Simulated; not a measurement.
# Cr2W in the C11b ordering: electron–phonon coupling and resistivity, part 3 of 5

Wanted: the electron–phonon coupling λ, α²F(ω) and the phonon-limited resistivity of Cr2W in the C11b ordering, on meshes from cheap to dear.

DFT PBEsol, scalar-relativistic, plane waves, PAW.

So far. Step 5 (Relaxing tightly for phonons): The largest force is now 1.3e-4 eV/Å and the largest stress component 0.0018 GPa, small enough for phonons. Step 6 (Phonons: q 2×2×2, k 6×6×6): Among the solved wavevectors the lowest mode, translations apart, is 88.6 cm⁻¹, so these are real on this k mesh. The relaxed cell has a = 2.948, c = 8.804 Å (conventional setting).

The structure was built from a prototype and need not be the compound's stable phase.

### Step 7. Resistivity: q 2×2×2, k 6×6×6, scattering 12×12×12

The cheapest meshes give a first estimate and the cost of a run.

input.yaml reads:

```yaml
crystal:
  lattice:
    - [2.948288012, 0.0, 0.0]
    - [0.0, 2.948288012, 0.0]
    - [1.474144006, 1.474144006, 4.4021627539]
  atoms:
    - { symbol: W, position: [0.0, 0.0, 0.0] }
    - { symbol: Cr, position: [0.6716653568, 0.6716653568, 0.6566692865] }
    - { symbol: Cr, position: [0.3283346432, 0.3283346432, 0.3433307135] }
kpoints:
  mp_grid: { grid: [6, 6, 6] }
hamiltonian:
  xc: pbesol
scf:
  occupations: { method: methfessel_paxton, width: 0.2 }
output:
  eigenvalues: true
phonons:
  method: dfpt
  qmesh: [2, 2, 2]
  temperatures: { t_max: 1000, t_step: 50 }
  qpath:
    path:
      - [[0.0, 0.0, 0.0], [0.5, 0.5, 0.5], [0.5, 0.5, 0.75], [0.5, 0.0, 0.5], [0.0, 0.0, 0.0], [0.0, 0.0, 0.5], [0.44393167, 0.0, 0.72196583]]
      - [[0.55606833, 0.0, 0.27803417], [0.0, 0.0, 0.0]]
      - [[0.5, 0.5, 0.5], [0.55606833, 0.44393167, 0.5]]
      - [[0.44393167, 0.44393167, 0.94393167], [0.0, 0.0, 0.5]]
    npoints: 10
  electrical_resistivity:
    mesh: [12, 12, 12]
    temperatures: [20.0, 50.0, 77.0, 100.0, 150.0, 200.0, 300.0, 400.0, 600.0, 800.0]
  electron_occupations: "off"
```

Command:

```bash
dft run input.yaml --threads 4 --pin off --max-ram 8192MiB --backend cpu --events-out ev --progress --plain --runs-dir out
```

Numbers of over 12 decimals in the logs are rounded to 6 here.

What it wrote:

```text
[...]
Crystal: 3 atoms, lattice volume = 38.265 Å³
Basis set: ecut = 420 eV, 747 PW (Γ), exchange–correlation on 72×72×72 points (8 copies of the dense FFT grid, shifted against one another)
Bands: 26, of which v1, the nominal top of the filled ones, is band 21 counted from 1 (20 counted from 0)
Symmetry: 16 space group operations
k-points: 30 of 216
[...]
SCF iter   1: F=—  HF=-16954.768627 eV  |F-HF|=—  |Δ(HF+E_count)|=         —  Δρ=1.47e-2  dr2=7.40e-2  ethr=1.77e-3  ⟨swp⟩=4.7  Hψ=2634  notcnv=0
[...]
SCF iter   9: F=-16954.760241 eV  HF=-16954.760241 eV  |F-HF|=7.28e-12  |Δ(HF+E_count)|=  7.28e-12  S|Δr|=    0.00e0  Δρ=8.66e-8  dr2=3.34e-12  ethr=1.00e-12  ⟨swp⟩=5.7  Hψ=3196  notcnv=0
SCF 1 converged in 9 iterations: F = -16954.760241 eV  dr2 = 3.34e-12
[...]
SCF iter   3: F=-16954.760241 eV  HF=-16954.760241 eV  |F-HF|=7.28e-12  |Δ(HF+E_count)|=  7.28e-12  S|Δr|=    0.00e0  Δρ=1.34e-7  dr2=6.13e-12  ethr=1.00e-12  ⟨swp⟩=2.3  Hψ=1591  notcnv=0
SCF 2 converged in 3 iterations: F = -16954.760241 eV  dr2 = 6.13e-12
[...]
SCF iter   1: F=—  HF=-16954.768627 eV  |F-HF|=—  |Δ(HF+E_count)|=         —  Δρ=1.47e-2  dr2=7.40e-2  ethr=1.77e-3  ⟨swp⟩=4.7  Hψ=2634  notcnv=0
[...]
SCF iter   9: F=-16954.760241 eV  HF=-16954.760241 eV  |F-HF|=7.28e-12  |Δ(HF+E_count)|=  7.28e-12  S|Δr|=    0.00e0  Δρ=8.66e-8  dr2=3.33e-12  ethr=1.00e-12  ⟨swp⟩=3.0  Hψ=1673  notcnv=0
SCF 3 converged in 9 iterations: F = -16954.760241 eV  dr2 = 3.33e-12
[...]
SCF converged after 9 iterations
[...]
Free energy (F): -16954.760241 eV
[...]
Internal energy: -16954.759808 eV  (E = F + TS)
E sigma→0 (E₀):  -16954.760132 eV
Entropy (-TS):   -0.000433 eV (-0.144 meV/atom)
Fermi energy:    21.025590 eV
[...]
--- Band table (eV; the first three rows and the last of 30) ---
  k-point 0: bands = [... 17 lower, 19.9384, 20.0160, 20.0160, 21.2878, 21.2878, 22.2072, 22.2072, 22.2491, ... 1 higher]
  k-point 1: bands = [... 17 lower, 19.9929, 19.9929, 20.0324, 20.7888, 20.7888, 22.0756, 22.0895, 22.2810, ... 1 higher]
  k-point 2: bands = [... 17 lower, 19.9536, 19.9536, 20.2845, 20.2921, 20.2921, 21.4195, 21.5920, 22.3302, ... 1 higher]
  k-point 29: bands = [... 17 lower, 18.7277, 18.8962, 20.2990, 21.3358, 21.9965, 22.1479, 22.1586, 22.1852, ... 1 higher]
[...]
ASR residual: 3.225e-5 → 0.000e0 eV/Å²; symmetrization residual: 2.386e-7 eV/Å²
  ASR residual per site (eV/Å²): 2.79e-5 3.23e-5 3.23e-5
  Γ frequencies (cm⁻¹): 0.00 0.00 0.00 180.42 180.42 191.77 191.77 272.40 349.56
--- Phonons (arbitrary-q DFPT): 4 irreducible q on the 2×2×2 mesh ---
[...]
interpolated dispersion: 94 rows × 9 modes
[...]
--- Electrical resistivity: potentials and phonons of a 2×2×2 supercell ---
  scattering by harmonic phonons alone, with no dipole-dipole term; scattering by other electrons, impurities, surfaces and spin disorder is left out, and so is spin–orbit coupling
  the resistivity is that of a variational response, whose dependence on the energy is improved iteratively
  at the Fermi level of each mesh (of a tensor a third of its trace):
           mesh   spin    states/(eV spin)  plasma energy (eV)         λ      λ_tr    ħω_log (meV)
       12×12×12                     0.9279              6.4927    0.3796    0.3667          24.674
          6×6×6                     0.8805              6.4853    0.3695    0.3541          25.015
          3×3×3                     0.7912              5.5628    0.3207    0.3004          24.904
  resistivity on the deck's mesh, µΩ·cm:
     T (K)       trace/3  mesh converged            xx            yy            zz    lowest order   relaxation time
     20.00     1.8690e-3              no     1.9048e-3     1.9048e-3     1.7974e-3       3.9398e-3         2.4920e-3
     50.00     1.5837e-1              no     1.6091e-1     1.6091e-1     1.5327e-1       2.4088e-1         1.7010e-1
     77.00     6.9914e-1              no     7.1559e-1     7.1559e-1     6.6626e-1       9.2422e-1         7.3995e-1
    100.00      1.4305e0              no      1.4721e0      1.4721e0      1.3474e0        1.7428e0          1.5076e0
    150.00      3.3874e0              no      3.5021e0      3.5021e0      3.1580e0        3.7659e0          3.5538e0
    200.00      5.4106e0              no      5.5998e0      5.5998e0      5.0324e0        5.8165e0          5.6638e0
    300.00      9.2531e0              no      9.5785e0      9.5785e0      8.6022e0        9.7649e0          9.6650e0
    400.00      1.2898e1              no      1.3346e1      1.3346e1      1.2002e1        1.3576e1          1.3459e1
    600.00      1.9973e1              no      2.0632e1      2.0632e1      1.8656e1        2.1149e1          2.0824e1
    800.00      2.6962e1              no      2.7788e1      2.7788e1      2.5311e1        2.8924e1          2.8091e1
  mean free path at 20 K (of a tensor a third of its trace): 68245 nm by what each carries, 38438 by the Fermi surface alone
  Hall coefficient in a weak field at 20 K (a third of the trace): 1.373e-10 m³/C (how far it moves between the two finest meshes is not known); by each state's relaxation time: 1.441e-10 m³/C; by a constant relaxation time: 5.909e-11 m³/C
[...]
the resistivity times a path that all electrons share, by the Fermi surface of the deck's mesh alone (a third of the trace): 7.193e-16 Ω·m²
  not converged in the mesh (λ; λ_tr; the resistivity at 20 K by 32.10 %; the resistivity at 50 K by 2.11 %; the resistivity at 77 K by 5.58 %; the resistivity at 100 K by 6.56 %; the resistivity at 150 K by 5.44 %; the resistivity at 200 K by 4.25 %; the resistivity at 300 K by 3.71 %; the resistivity at 400 K by 3.61 %; the resistivity at 600 K by 3.22 %; the resistivity at 800 K by 2.72 %): between neighbouring me [...]
  vibrations of 8 cells: unjudged by the run; compare a larger repeat
  the changes of the potential over all sites missed a rigid shift's by 0.00 % (the site terms' by 0.01 %)
  between the force constants' wavevectors the phonons are obtained by Fourier interpolation alone: phonons.electron_occupations is off
```

Elapsed: 2.3 min, on 4 threads of Intel Xeon Platinum 8375C at 2.90GHz (Ice Lake), shared host; peak memory 1.5 GiB; 8.5 min of CPU time.

This step gave:

```
resistivity at 300 K                 : 9.253 μΩ cm, mean of the axes
coupling constant λ                  : 0.3796
density of states at the Fermi level : 0.9279 states/eV a spin and cell
log mean phonon energy ħω_log        : 24.67 meV
transport coupling constant λ_tr     : 0.367, 0.367, 0.366 (xx, yy, zz)
Drude plasma energy                  : 6.368, 6.368, 6.736 eV (xx, yy, zz)
resistivity times mean free path     : 7.569, 7.569, 6.442 × 10⁻¹⁶ Ω m² (xx, yy, zz)
second-moment phonon energy ħω₂      : 27.21 meV, from the broadened α²F curve
```

The Eliashberg function α²F has structure finer than the step of the table below, so its rows give means over 1 meV, whole bins alone (the curve runs from 0.169 to 43.2 meV). Peaks (meV: height): α²F 16.1: 0.234, 23.2: 0.278, 25.9: 0.411, 31.7: 0.407, 36.4: 0.264; α²F tr 16.1: 0.21, 23.2: 0.234, 25.9: 0.419, 31.7: 0.398, 36.4: 0.275.

Eliashberg function α²F against phonon energy; means over each step:

```
phonon energy (meV)      α²F   α²F tr
                  2   1.5e-5        0
                  3   1.6e-4   4.5e-5
                  4   5.0e-4   2.0e-4
                  5  0.00112   5.2e-4
                  6  0.00175   9.6e-4
                  7  0.00268  0.00180
                  8  0.00406  0.00321
                  9  0.00601  0.00541
                 10  0.00869  0.00810
                 11   0.0134   0.0118
                 12   0.0205   0.0171
                 13   0.0306   0.0258
                 14   0.0660   0.0536
                 15   0.0962   0.0850
                 16    0.173    0.163
                 17    0.121    0.128
                 18   0.0592   0.0551
                 19   0.0291   0.0301
                 20   0.0468   0.0444
                 21   0.0774   0.0695
                 22    0.159    0.134
                 23    0.259    0.216
                 24    0.213    0.198
                 25    0.229    0.225
                 26    0.373    0.373
                 27    0.265    0.266
                 28    0.203    0.204
                 29    0.195    0.199
                 30    0.222    0.234
                 31    0.299    0.300
                 32    0.305    0.307
                 33    0.166    0.172
                 34    0.161    0.170
                 35    0.175    0.187
                 36    0.221    0.230
                 37    0.217    0.228
                 38    0.198    0.203
                 39    0.142    0.132
                 40    0.103   0.0909
                 41   0.0400   0.0416
                 42   0.0311   0.0281
```

Resistivity, by row:

```
T (K)  ρ_xx (μΩ cm)      ρ_yy      ρ_zz  ρ by Ziman's lowest order, mean  ρ by relaxation times, mean  within 2 % of the coarser mesh
   20      0.001905  0.001905  0.001797                          0.00394                     0.002492                              no
   50        0.1609    0.1609    0.1533                           0.2409                       0.1701                              no
   77        0.7156    0.7156    0.6663                           0.9242                         0.74                              no
  100         1.472     1.472     1.347                            1.743                        1.508                              no
  150         3.502     3.502     3.158                            3.766                        3.554                              no
  200           5.6       5.6     5.032                            5.817                        5.664                              no
  300         9.579     9.579     8.602                            9.765                        9.665                              no
  400         13.35     13.35        12                            13.58                        13.46                              no
  600         20.63     20.63     18.66                            21.15                        20.82                              no
  800         27.79     27.79     25.31                            28.92                        28.09                              no
```

By its own test the run is not converged in the mesh. λ = 0.380 and 9.25 μΩ cm at 300 K.

### Step 8. Coupling and resistivity: q 2×2×2, k 8×8×8, scattering 12×12×12

The next rung changes the k mesh of the density and its response.

Changes to input.yaml since step 7:

```diff
@@ -10,3 +10,3 @@
 kpoints:
-  mp_grid: { grid: [6, 6, 6] }
+  mp_grid: { grid: [8, 8, 8] }
 hamiltonian:
@@ -31,2 +31 @@
     temperatures: [20.0, 50.0, 77.0, 100.0, 150.0, 200.0, 300.0, 400.0, 600.0, 800.0]
-  electron_occupations: "off"
```

The mesh is denser.

What it wrote:

```text
[...]
Crystal: 3 atoms, lattice volume = 38.265 Å³
Basis set: ecut = 420 eV, 747 PW (Γ), exchange–correlation on 72×72×72 points (8 copies of the dense FFT grid, shifted against one another)
Bands: 26, of which v1, the nominal top of the filled ones, is band 21 counted from 1 (20 counted from 0)
Symmetry: 16 space group operations
k-points: 59 of 512
[...]
400.00      1.2250e1              no      1.2686e1      1.2686e1      1.1378e1        1.2783e1          1.2789e1
    600.00      1.9006e1              no      1.9649e1      1.9649e1      1.7720e1        1.9955e1          1.9825e1
    800.00      2.5683e1              no      2.6492e1      2.6492e1      2.4065e1        2.7318e1          2.6773e1
[...]
vibrations of 8 cells: unjudged by the run; compare a larger repeat
[...]
[key lines of the parts left out:]
SCF converged after 9 iterations
Free energy (F): -16954.750916 eV
Fermi energy:    21.004043 eV
```

It took 2.9 min on 4 threads; peak memory 1.6 GiB; 11 min of CPU time.

Numbers from this step:

```
zero point energy                                 : 0.1225 eV/cell
highest frequency, solved or plainly interpolated : 348.9 cm⁻¹
resistivity at 300 K                              : 8.767 μΩ cm, mean of the axes
coupling constant λ                               : 0.358
density of states at the Fermi level              : 0.9292 states/eV a spin and cell
log mean phonon energy ħω_log                     : 25.44 meV
transport coupling constant λ_tr                  : 0.3464, 0.3464, 0.3459 (xx, yy, zz)
Drude plasma energy                               : 6.367, 6.367, 6.737 eV (xx, yy, zz)
resistivity times mean free path                  : 7.566, 7.566, 6.438 × 10⁻¹⁶ Ω m² (xx, yy, zz)
second-moment phonon energy ħω₂                   : 28.01 meV, from the broadened α²F curve
```

By its own test the run is not converged in the mesh. λ = 0.358 and 8.77 μΩ cm at 300 K, against 0.380 and 9.25 in the run with q 2×2×2, k 6×6×6, scattering 12×12×12 (-5.7 % and -5.3 %). N(E_F) moves by +0.1 % and the coupling-weighted phonon energy by +2.9 %; λ goes as N/ω², which would give -5.5 % if the matrix elements stayed.

### Step 9. Electron–phonon run: phonons by Fourier interpolation alone

The phonons between the solved wavevectors can be interpolated plainly or with the electrons' self-energy, which keeps Kohn anomalies.

Changes to input.yaml since step 8:

```diff
@@ -31 +31,2 @@
     temperatures: [20.0, 50.0, 77.0, 100.0, 150.0, 200.0, 300.0, 400.0, 600.0, 800.0]
+  electron_occupations: "off"
```

What it wrote:

```text
[...]
Crystal: 3 atoms, lattice volume = 38.265 Å³
Basis set: ecut = 420 eV, 747 PW (Γ), exchange–correlation on 72×72×72 points (8 copies of the dense FFT grid, shifted against one another)
Bands: 26, of which v1, the nominal top of the filled ones, is band 21 counted from 1 (20 counted from 0)
Symmetry: 16 space group operations
k-points: 59 of 512
[...]
SCF iter   1: F=—  HF=-16954.760113 eV  |F-HF|=—  |Δ(HF+E_count)|=         —  Δρ=1.53e-2  dr2=7.99e-2  ethr=1.77e-3  ⟨swp⟩=4.6  Hψ=5141  notcnv=0
[...]
SCF iter   9: F=-16954.750916 eV  HF=-16954.750916 eV  |F-HF|=0.00e0  |Δ(HF+E_count)|=  1.46e-11  S|Δr|=    0.00e0  Δρ=9.61e-8  dr2=4.83e-12  ethr=1.00e-12  ⟨swp⟩=5.8  Hψ=6292  notcnv=0
SCF 1 converged in 9 iterations: F = -16954.750916 eV  dr2 = 4.83e-12
[...]
SCF iter   4: F=-16954.750916 eV  HF=-16954.750916 eV  |F-HF|=0.00e0  |Δ(HF+E_count)|=    0.00e0  S|Δr|=    0.00e0  Δρ=7.68e-8  dr2=2.04e-12  ethr=1.00e-12  ⟨swp⟩=2.0  Hψ=2955  notcnv=0
SCF 2 converged in 4 iterations: F = -16954.750916 eV  dr2 = 2.04e-12
[...]
SCF iter   1: F=—  HF=-16954.760113 eV  |F-HF|=—  |Δ(HF+E_count)|=         —  Δρ=1.53e-2  dr2=7.99e-2  ethr=1.77e-3  ⟨swp⟩=4.6  Hψ=5141  notcnv=0
[...]
SCF iter   9: F=-16954.750916 eV  HF=-16954.750916 eV  |F-HF|=0.00e0  |Δ(HF+E_count)|=  1.46e-11  S|Δr|=    0.00e0  Δρ=9.57e-8  dr2=4.77e-12  ethr=1.00e-12  ⟨swp⟩=3.0  Hψ=3267  notcnv=0
SCF 3 converged in 9 iterations: F = -16954.750916 eV  dr2 = 4.77e-12
[...]
SCF converged after 9 iterations
[...]
Free energy (F): -16954.750916 eV
[...]
Internal energy: -16954.752065 eV  (E = F + TS)
E sigma→0 (E₀):  -16954.751203 eV
Entropy (-TS):   0.001149 eV (0.383 meV/atom)
Fermi energy:    21.004043 eV
[...]
--- Band table (eV; the first three rows and the last of 59) ---
  k-point 0: bands = [... 17 lower, 19.9345, 20.0094, 20.0094, 21.2805, 21.2805, 22.2039, 22.2039, 22.2417, ... 1 higher]
  k-point 1: bands = [... 17 lower, 19.9878, 19.9959, 19.9959, 20.9399, 20.9399, 22.1678, 22.1911, 22.2612, ... 1 higher]
  k-point 2: bands = [... 17 lower, 19.9654, 19.9654, 20.1398, 20.5011, 20.5011, 21.7992, 21.8369, 22.2987, ... 1 higher]
  k-point 58: bands = [... 17 lower, 18.7896, 18.7896, 20.8034, 20.8034, 21.9805, 22.1522, 22.1552, 22.1816, ... 1 higher]
[...]
ASR residual: 4.346e-5 → 0.000e0 eV/Å²; symmetrization residual: 2.004e-7 eV/Å²
  ASR residual per site (eV/Å²): 2.61e-5 4.35e-5 4.35e-5
  Γ frequencies (cm⁻¹): 0.00 0.00 0.00 192.02 192.02 193.87 193.87 269.52 348.89
--- Phonons (arbitrary-q DFPT): 4 irreducible q on the 2×2×2 mesh ---
[...]
interpolated dispersion: 94 rows × 9 modes
[...]
--- Electrical resistivity: potentials and phonons of a 2×2×2 supercell ---
[...]
at the Fermi level of each mesh (of a tensor a third of its trace):
[...]
12×12×12                     0.9292              6.4923    0.3580    0.3462          25.439
          6×6×6                     0.8813              6.4851    0.3502    0.3356          25.782
          3×3×3                     0.7920              5.5636    0.3029    0.2892          25.933
  resistivity on the deck's mesh, µΩ·cm:
[...]
20.00     2.0678e-3              no     2.1513e-3     2.1513e-3     1.9007e-3       4.3428e-3         2.7897e-3
     50.00     1.4185e-1             yes     1.4561e-1     1.4561e-1     1.3432e-1       2.0998e-1         1.5336e-1
     77.00     6.2639e-1              no     6.4447e-1     6.4447e-1     5.9022e-1       8.2034e-1         6.6559e-1
    100.00      1.3008e0              no      1.3429e0      1.3429e0      1.2168e0        1.5762e0          1.3750e0
    150.00      3.1529e0              no      3.2648e0      3.2648e0      2.9292e0        3.4815e0          3.3132e0
    200.00      5.0890e0              no      5.2728e0      5.2728e0      4.7215e0        5.4262e0          5.3323e0
    300.00      8.7668e0              no      9.0830e0      9.0830e0      8.1344e0        9.1719e0          9.1624e0
    400.00      1.2250e1              no      1.2686e1      1.2686e1      1.1378e1        1.2783e1          1.2789e1
    600.00      1.9006e1              no      1.9649e1      1.9649e1      1.7720e1        1.9955e1          1.9825e1
    800.00      2.5683e1              no      2.6492e1      2.6492e1      2.4065e1        2.7318e1          2.6773e1
[...]
vibrations of 8 cells: unjudged by the run; compare a larger repeat
[...]
```

Run time: 2.8 min. Hardware: 4 threads; peak memory 1.6 GiB; 10 min of CPU time.

Some points of the scattering mesh along the symmetry lines, up to three branches each (those of largest λ), at most 39 rows; the frequencies are those of the scattering step, which can differ from the solved and plainly interpolated ones; single rows converge slowly. Mode couplings:

```
    q1      q2      q3  branch  ħω (meV)     λ_q  half width (meV)
0.4167  0.4167  0.4167       1     16.39  0.0645            0.0506
0.4167  0.4167  0.4167       6     35.04  0.0315             0.113
0.4167  0.4167  0.4167       9     37.16  0.0447              0.18
   0.5  0.1667  0.5833       1     16.12  0.0377            0.0286
   0.5  0.1667  0.5833       4     27.87  0.0364            0.0824
   0.5  0.1667  0.5833       5     29.11  0.0403            0.0998
0.1667       0  0.1667       4     22.93  0.0788             0.121
0.1667       0  0.1667       5     25.23   0.142             0.264
0.1667       0  0.1667       7     28.17   0.119             0.276
     0       0  0.3333       6     28.54   0.255             0.607
     0       0  0.3333       7     28.54   0.255             0.607
     0       0  0.3333       8     32.01  0.0753             0.225
     0       0     0.5       6     29.35   0.157             0.396
     0       0     0.5       7     29.35   0.157             0.396
     0       0     0.5       9     36.22  0.0733              0.28
```

By its own test the run is not converged in the mesh. λ = 0.358 and 8.77 μΩ cm at 300 K, against 0.380 and 9.25 in the run with q 2×2×2, k 6×6×6, scattering 12×12×12 (-5.7 % and -5.3 %). N(E_F) moves by +0.1 % and the coupling-weighted phonon energy by +2.9 %; λ goes as N/ω², which would give -5.5 % if the matrix elements stayed. Other meshes differ between these two runs as well, so not all of this comes from the named setting.

(Part 3 of 5 ends here.)

[Logs are printed without paths, hosts, clocks, repeated set-up lines and the standing remarks that a program may print on its own settings, such as how far it seeks lower states.]

[Hosts, paths, dates, database ids (printed as entryN), source tags and the programs' standing remarks are cut or masked in the printed files.]
